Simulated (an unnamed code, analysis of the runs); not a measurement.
# linear Zr chain: one bond drawn out, part 5 of 5

How fast does the current decay across a gap in a linear Zr chain?

unnamed code; DFT revPBE, plane waves, PAW; relaxation of a chain's period (the session's first sound run).

So far, conductance of the junction (G₀): step 4 (transmission, stretch of the bond -0.2 Å) 3.95; step 9 (stretch of the bond 1.8 Å) 0.647; step 11 (stretch of the bond 2.5 Å) 0.604; step 12 (stretch of the bond 3.3 Å) 0.591; step 13 (stretch of the bond 4.2 Å) 0.187.

### Step 14. Side by side

Times are for 4 threads of Intel Xeon Platinum 8259CL at 2.50GHz (Skylake/Cascade Lake), shared host. The runs compared:

```
no.  stretch of the bond (Å)  conductance at 300 K (G₀)     time  memory (GiB)
  1                     -0.2                      3.951  2.3 min           3.5
  2                      0.3                      3.493  2.2 min           3.5
  3                      0.7                      1.443  2.7 min           3.6
  4                      1.2                     0.7693  2.6 min           3.6
  5                      1.8                     0.6473  2.6 min           3.7
  6                      2.5                     0.6041  2.8 min           3.7
  7                      3.3                     0.5911  3.6 min           3.8
  8                      4.2                     0.1870  3.6 min           3.9
```

The runs together, line spin up. Transmission, spin up against energy, zero at the Fermi level:

```
energy (eV)   -0.2    0.3    1.2    1.8     3.3      4.2
     -2.000  0.909  0.921  0.926  0.832  0.0412  0.00652
     -1.895  0.907  0.947  0.995  0.796  0.0621   0.0100
     -1.790   1.64  0.985  0.950  0.593  0.0540  0.00947
     -1.685   1.41  1.000  0.819  0.436  0.0425  0.00808
     -1.615   1.84  0.997  0.772  0.394  0.0394  0.00782
     -1.510   2.68   1.74  0.803  0.418  0.0429  0.00889
     -1.405   2.87   2.65   1.49  0.654  0.0600   0.0126
     -1.300   2.91   2.69   1.51  0.851  0.0974   0.0206
     -1.195   3.11   2.79   1.19  0.899   0.142   0.0308
     -1.090   3.29   2.73   1.21  0.798   0.130   0.0293
     -0.985   3.47   3.03   1.28  0.586  0.0792   0.0189
     -0.915   3.61   3.31   1.26  0.493  0.0562   0.0137
     -0.810   3.79   3.65   1.31  0.430  0.0404  0.00999
     -0.705   3.84   3.71   1.40  0.414  0.0359  0.00905
     -0.600   3.77   3.60   1.13  0.338  0.0361  0.00967
     -0.495   3.67   3.47  0.841  0.300  0.0412   0.0119
     -0.390   3.54   3.26  0.793  0.340  0.0545   0.0165
     -0.285   4.33   2.97  0.885  0.450  0.0807   0.0253
     -0.215   4.22   3.80   1.16  0.569   0.109   0.0345
     -0.110   4.10   3.64   1.11  0.761   0.169   0.0535
     -0.005   4.19   3.48   1.17  0.919   0.242   0.0759
      0.100   5.06   4.62   1.74   1.08   0.300   0.0939
      0.205   5.14   4.70   1.41   1.04   0.328    0.105
      0.310   5.33   4.83   1.75   1.11   0.343    0.114
      0.345   5.42   4.89   1.76   1.09   0.349    0.117
      0.415   5.55   4.95   1.43   1.03   0.365    0.126
      0.485   5.61   5.01   1.34   1.02   0.387    0.139
      0.520   5.62   5.05   1.36   1.03   0.400    0.146
      0.555   5.62   5.08   1.40   1.05   0.415    0.154
      0.590   5.59   5.05   1.47   1.07   0.432    0.163
      0.695   5.44   4.82   1.69   1.14   0.486    0.195
      0.800   5.35   4.65   1.71   1.16   0.540    0.229
      0.905   5.32   4.50   1.52   1.12   0.585    0.261
      1.010   5.22   4.34   1.38   1.09   0.615    0.288
      1.115   5.11   4.39   1.35   1.07   0.629    0.306
      1.185   5.21   4.62   1.45   1.08   0.632    0.315
      1.290   5.24   4.77   2.08   1.17   0.633    0.326
      1.325   4.65   4.72   2.09   1.18   0.632    0.330
      1.395   3.33   3.85   1.26   1.02   0.626    0.339
      1.500   3.21   2.60   1.12   1.01   0.636    0.361
      1.605   3.05   2.50   1.13   1.01   0.661    0.395
      1.710   2.80   2.28   1.10   1.01   0.700    0.440
      1.815   2.40   2.22   1.06   1.01   0.747    0.492
      1.885   2.38   2.08   1.05   1.01   0.778    0.526
```

### Step 15. The trend

This step: exponential fit of the tunnelling conductance (analysis of the runs above).

A straight line through the logarithm tests for exponential decay.

The conductance of the junction by stretch of one bond:

| stretch of one bond (Å) | conductance of the junction (G₀) |
| --- | --- |
| 1.800 | 0.647 |
| 2.500 | 0.604 |
| 3.300 | 0.591 |
| 4.200 | 0.187 |

Least-squares line through the logarithm of the conductance of the junction (ln values against stretch of one bond). The fit:

```
  slope  intercept  r.m.s. residual  points
-0.4838      0.642           0.2796       4
```

By hand, from the two widest gaps: β = ln(0.591 / 0.187) / 0.9 Å = 1.28 per Å. With G ∝ exp(−2κd), κ = 0.639 Å⁻¹, and a flat barrier of ħ²κ²/2m = 3.81 eV·Å² × κ² = 1.56 eV would give it.

### Step 16. The same system on other settings

This step: DFT revPBE, plane waves, PAW; transmission of a junction in a chain; changed: output.transmission.e_range = [-1, 1], output.transmission.de = 0.1, output.transmission.reduced_basis = false (unnamed code).

The atoms of the transmission run (1.2 Å) are kept and the input is varied, to see whether the result depends on it.

input.yaml

```yaml
crystal:
  lattice:
    - [7.5, 0.0, 0.0]
    - [0.0, 7.5, 0.0]
    - [0.0, 0.0, 31.9290788838]
  atoms:
    - { symbol: Zr, position: [0.5, 0.5, 0.0], spin: 0.22 }
    - { symbol: Zr, position: [0.5, 0.5, 0.080201392], spin: 0.22 }
    - { symbol: Zr, position: [0.5, 0.5, 0.160402784], spin: 0.22 }
    - { symbol: Zr, position: [0.5, 0.5, 0.240604176], spin: 0.22 }
    - { symbol: Zr, position: [0.5, 0.5, 0.320805568], spin: 0.22 }
    - { symbol: Zr, position: [0.5, 0.5, 0.40100696], spin: 0.22 }
    - { symbol: Zr, position: [0.5, 0.5, 0.518791648], spin: 0.22 }
    - { symbol: Zr, position: [0.5, 0.5, 0.59899304], spin: 0.22 }
    - { symbol: Zr, position: [0.5, 0.5, 0.679194432], spin: 0.22 }
    - { symbol: Zr, position: [0.5, 0.5, 0.759395824], spin: 0.22 }
    - { symbol: Zr, position: [0.5, 0.5, 0.839597216], spin: 0.22 }
    - { symbol: Zr, position: [0.5, 0.5, 0.919798608], spin: 0.22 }
magnetization:
  spin_polarized: true
kpoints:
  mp_grid: { grid: [1, 1, 4] }
scf:
  occupations: { method: fermi_dirac, width: 0.05 }
hamiltonian:
  xc: revpbe
output:
  transmission:
    e_range: [-1, 1]
    de: 0.1
    kmesh: [1, 1]
    reduced_basis: false
    leads: [[11, 0]]
  dos: { projected: true, e_range: [-4, 3] }
  write_potential: true
  write_density: true
  volumetric_format: npy
```

The run is started by

```console
dft run input.yaml --threads 4 --pin off --max-ram 8192MiB --backend cpu --events-out ev --progress --plain --runs-dir out
```

Numbers of over 12 decimals in the logs are rounded to 6 here.

The log of the run:

```text
[...]
Crystal: 12 atoms, lattice volume = 1796.011 Å³
Basis set: ecut = 420 eV, 35195 PW (Γ)
Bands: 88, of which v1, the nominal top of the filled ones, is band 72 counted from 1 (71 counted from 0)
Symmetry: 16 space group operations
[...]
k-points: 3 of 4
[...]
Starting moments: Σ|m| = 2.64 μB on 12 of 12 sites
[...]
SCF iter   1: F=—  HF=-50216.853083 eV  |F-HF|=—  |Δ(HF+E_count)|=         —  Δρ=1.70e-2 (↑1.56e-2 ↓1.70e-2)  dr2=5.09e1  dr2_m=2.82e-2  M=1.952 μB ∫|m|=1.952 μB  β_m=0.30  ethr=3.10e-3  ⟨swp⟩=6.7  Hψ=1750  notcnv=0
[...]
SCF iter  25: F=-50222.031325 eV  HF=-50222.031325 eV  |F-HF|=1.22e-8  |Δ(HF+E_count)|=   3.60e-8  Δρ=5.10e-7 (↑5.10e-7 ↓3.21e-7)  dr2=2.17e-8  dr2_m=1.63e-9  M=9.732 μB ∫|m|=11.928 μB  ethr=1.02e-11  ⟨swp⟩=4.0  Hψ=1231  notcnv=0
SCF 1 converged in 25 iterations: F = -50222.031325 eV  dr2 = 2.17e-8
[...]
transmission: 12 of 108 steps passed
transmission: 24 of 108 steps passed
[...]
transmission: 108 of 108 steps passed
[...]
SCF converged after 25 iterations
Magnetization: 9.7324 μB (76.8662 up, 67.1338 down)
Absolute magnetization: 11.9736 μB (∫|ρ↑−ρ↓|, with the PAW one-centre terms)
[...]
Per-site moments (μB) at R_I (Å): [(0.158027, 1.056312), (0.350755, 1.056312), (0.178160, 1.056312), (0.294996, 1.056312), (0.160638, 1.056312), (0.915186, 1.056312), (0.915186, 1.056312), (0.160638, 1.056312), (0.294996, 1.056312), (0.178160, 1.056312), (0.350755, 1.056312), (0.158027, 1.056312)]
Free energy (F): -50222.031325 eV
[...]
Internal energy: -50221.854619 eV  (E = F + TS)
E sigma→0 (E₀):  -50221.942972 eV
Entropy (-TS):   -0.176707 eV (-14.726 meV/atom)
Fermi energy:    -0.572965 eV
[...]
--- Band table (eV; the first three rows and the last of 6) ---
  k-point 0 ↑: bands = [... 68 lower, -0.9391, -0.9068, -0.9068, -0.9004, -0.8464, -0.8375, -0.6565, -0.6523, ... 12 higher]
  k-point 1 ↑: bands = [... 68 lower, -0.9434, -0.9434, -0.9375, -0.8658, -0.8147, -0.7721, -0.6628, -0.6531, ... 12 higher]
  k-point 2 ↑: bands = [... 68 lower, -0.9873, -0.9873, -0.9356, -0.8754, -0.8011, -0.6736, -0.6489, -0.6473, ... 12 higher]
  k-point 2 ↓: bands = [... 68 lower, -0.3035, -0.2785, -0.2590, -0.2590, -0.2288, -0.1520, -0.1141, -0.1108, ... 12 higher]
--- Transmission ---
  basis      : 497 plane waves across, 54 finite elements along
  points     : 1, standing for a mesh of 1 x 1
[...]
channels       : 5.000000e0 up, 4.000000e0 down
    conductance    : none, the energies end too early or step too widely for 300 K: set another output.transmission.e_range or a lower de, or, where they end at an eighth of basis.ecutwfc, a higher one
  junction   : crystal 0 to crystal 0, -0.58 to 28.79 Å
    transmission   : 1.173456e0 up, 3.365262e-1 down
[...]
```

Elapsed: 3.7 min, on 4 threads of Intel Xeon Platinum 8259CL at 2.50GHz (Skylake/Cascade Lake), shared host; peak memory 3.6 GiB; 13 min of CPU time.

Numbers from this step:

```
energy at zero smearing                                       : -50221.9430 eV
total moment                                                  : 9.732 μB
absolute moment                                               : 11.97 μB
transmission at the energy nearest the Fermi level, spin up   : 1.173
transmission at the energy nearest the Fermi level, spin down : 0.3365
step of the lead's Hamiltonian                                : 384.4 meV
```

Table of transmission by energy, zero at the Fermi level:

```
energy (eV)  spin up  spin down
     -1.000     1.28       1.01
     -0.900     1.26      1.000
     -0.800     1.33       1.01
     -0.700     1.40      0.990
     -0.600     1.13       1.06
     -0.500    0.849       1.04
     -0.400    0.789      0.697
     -0.300    0.867      0.438
     -0.200     1.08      0.331
     -0.100     1.12      0.305
      0.000     1.17      0.337
      0.100     1.74      0.435
      0.200     1.40      0.647
      0.300     1.72       1.06
      0.400     1.50       1.75
      0.500     1.34       2.64
      0.600     1.49       3.01
      0.700     1.69       2.86
      0.800     1.71       2.26
      0.900     1.53       1.73
      1.000     1.38       1.50
```

Site moment by atom:

```csv
atom,site moment (μB)
Zr1,0.158
Zr2,0.351
Zr3,0.178
Zr4,0.295
Zr5,0.161
Zr6,0.915
Zr7,0.915
Zr8,0.161
Zr9,0.295
Zr10,0.178
Zr11,0.351
Zr12,0.158
```

It took 3.7 min against 2.6 min for the run it varies; the program gives no conductance for this window, step and temperature, so that result is lost.

The two runs compared:

```csv
quantity,this run,the run it varies,difference
"transmission at the energy nearest the Fermi level, spin up",1.1735,1.1711,0.00234
"transmission at the energy nearest the Fermi level, spin down",0.33653,0.33357,0.00295
```

### Step 17. The same system on other settings

This step: DFT revPBE, plane waves, PAW; transmission of a junction in a chain; changed: output.transmission.de = 0.2, output.transmission.e_range = [-2, 2], scf.max_iter = 75 (unnamed code).

The input of the transmission run (1.2 Å) is made doubtful on purpose.

Changes to input.yaml since step 16:

```diff
@@ -24,2 +24,3 @@
   occupations: { method: fermi_dirac, width: 0.05 }
+  max_iter: 75
 hamiltonian:
@@ -28,6 +29,6 @@
   transmission:
-    e_range: [-1, 1]
-    de: 0.1
+    e_range: [-2, 2]
+    de: 0.2
     kmesh: [1, 1]
-    reduced_basis: false
+    reduced_basis: true
     leads: [[11, 0]]
```

The log of the run:

```text
[...]
Crystal: 12 atoms, lattice volume = 1796.011 Å³
Basis set: ecut = 420 eV, 35195 PW (Γ)
Bands: 88, of which v1, the nominal top of the filled ones, is band 72 counted from 1 (71 counted from 0)
Symmetry: 16 space group operations
[...]
k-points: 3 of 4
[...]
Starting moments: Σ|m| = 2.64 μB on 12 of 12 sites
[...]
SCF iter   1: F=—  HF=-50216.853083 eV  |F-HF|=—  |Δ(HF+E_count)|=         —  Δρ=1.70e-2 (↑1.56e-2 ↓1.70e-2)  dr2=5.09e1  dr2_m=2.82e-2  M=1.952 μB ∫|m|=1.952 μB  β_m=0.30  ethr=3.10e-3  ⟨swp⟩=6.7  Hψ=1750  notcnv=0
[...]
SCF iter  25: F=-50222.031325 eV  HF=-50222.031325 eV  |F-HF|=1.22e-8  |Δ(HF+E_count)|=   3.60e-8  Δρ=5.10e-7 (↑5.10e-7 ↓3.21e-7)  dr2=2.17e-8  dr2_m=1.63e-9  M=9.732 μB ∫|m|=11.928 μB  ethr=1.02e-11  ⟨swp⟩=4.0  Hψ=1231  notcnv=0
SCF 1 converged in 25 iterations: F = -50222.031325 eV  dr2 = 2.17e-8
[...]
transmission: 82 of 492 steps passed
transmission: 123 of 492 steps passed
[...]
transmission: 492 of 492 steps passed
[...]
SCF converged after 25 iterations
Magnetization: 9.7324 μB (76.8662 up, 67.1338 down)
Absolute magnetization: 11.9736 μB (∫|ρ↑−ρ↓|, with the PAW one-centre terms)
[...]
Per-site moments (μB) at R_I (Å): [(0.158027, 1.056312), (0.350755, 1.056312), (0.178160, 1.056312), (0.294996, 1.056312), (0.160638, 1.056312), (0.915186, 1.056312), (0.915186, 1.056312), (0.160638, 1.056312), (0.294996, 1.056312), (0.178160, 1.056312), (0.350755, 1.056312), (0.158027, 1.056312)]
Free energy (F): -50222.031325 eV
[...]
Internal energy: -50221.854619 eV  (E = F + TS)
E sigma→0 (E₀):  -50221.942972 eV
Entropy (-TS):   -0.176707 eV (-14.726 meV/atom)
Fermi energy:    -0.572965 eV
[...]
--- Band table (eV; the first three rows and the last of 6) ---
  k-point 0 ↑: bands = [... 68 lower, -0.9391, -0.9068, -0.9068, -0.9004, -0.8464, -0.8375, -0.6565, -0.6523, ... 12 higher]
  k-point 1 ↑: bands = [... 68 lower, -0.9434, -0.9434, -0.9375, -0.8658, -0.8147, -0.7721, -0.6628, -0.6531, ... 12 higher]
  k-point 2 ↑: bands = [... 68 lower, -0.9873, -0.9873, -0.9356, -0.8754, -0.8011, -0.6736, -0.6489, -0.6473, ... 12 higher]
  k-point 2 ↓: bands = [... 68 lower, -0.3035, -0.2785, -0.2590, -0.2590, -0.2288, -0.1520, -0.1141, -0.1108, ... 12 higher]
--- Transmission ---
  basis      : 497 plane waves across, 41 finite elements along
  points     : 1, standing for a mesh of 1 x 1
[...]
channels       : 5.000000e0 up, 4.000000e0 down
[...]
junction   : crystal 0 to crystal 0, -0.58 to 28.79 Å
    transmission   : 1.173458e0 up, 3.365310e-1 down
[...]
```

Run time: 95 s. Hardware: 4 threads; peak memory 3.6 GiB.

Residual by cycle:

cycle, log10 residual and a bar from the least value:
```
        1        1.7 ##############################
        3        0.4 ##########################
        5       -1.4 ####################
        8       -1.6 ###################
       10       -2.5 ################
       12       -2.2 ##################
       14       -3.8 ############
       16       -4.0 ############
       18       -4.5 ##########
       21       -6.5 ####
       23       -6.9 ##
       25       -7.7
```

The run finished. A setting was moved off its sound value on purpose, so it serves as a test and not as the result.

The fault put into the input: an energy step too wide for a conductance (output.transmission.de = 0.2 and output.transmission.e_range = [-2, 2]).

### Step 18. What came out

* conductance, bond stretched by -0.2 Å: 3.95 G₀
* conductance, bond stretched by 0.3 Å: 3.49 G₀
* conductance, bond stretched by 0.7 Å: 1.44 G₀
* conductance, bond stretched by 1.2 Å: 0.769 G₀
* conductance, bond stretched by 1.8 Å: 0.647 G₀
* conductance, bond stretched by 2.5 Å: 0.604 G₀
* conductance, bond stretched by 3.3 Å: 0.591 G₀
* conductance, bond stretched by 4.2 Å: 0.187 G₀
* mean slope of −ln G over the 4 widest gaps: 0.48 per Å, one decade in 4.76 Å

**Reading.** The conductance falls from 3.95 G₀ to 0.187 G₀ as the bond goes from -0.2 to 4.2 Å of stretch. The other bonds were kept at the relaxed length, so the jump to contact of a real chain is absent. Transport is coherent and elastic here: the atoms are frozen, so scattering by vibrations plays no part. No search over magnetic orders was made; another may lie lower. In 10 runs the program finds the step of the lead's Hamiltonian too large, so longer leads may change the transmission. One term of the program's error estimate for a conductance, of a junction or of the perfect wire, reaches 128 % in this session. For the perfect chain only parallel moments were started; its antiparallel and spiral orders were not tested. Conductances of a perfect chain off the multiples of half a G0 come from band edges within the thermal window; the square box also splits pairs of bands that an isolated chain keeps degenerate, which moves such edges. The lead's cell of one atom keeps the chain straight and evenly spaced; a zigzag or dimerised form may lie lower.

[Logs are printed without paths, hosts, clocks, repeated set-up lines and the standing remarks that a program may print on its own settings, such as how far it seeks lower states.]

[Hosts, paths, dates, database ids (printed as entryN), source tags and the programs' standing remarks are cut or masked in the printed files.]
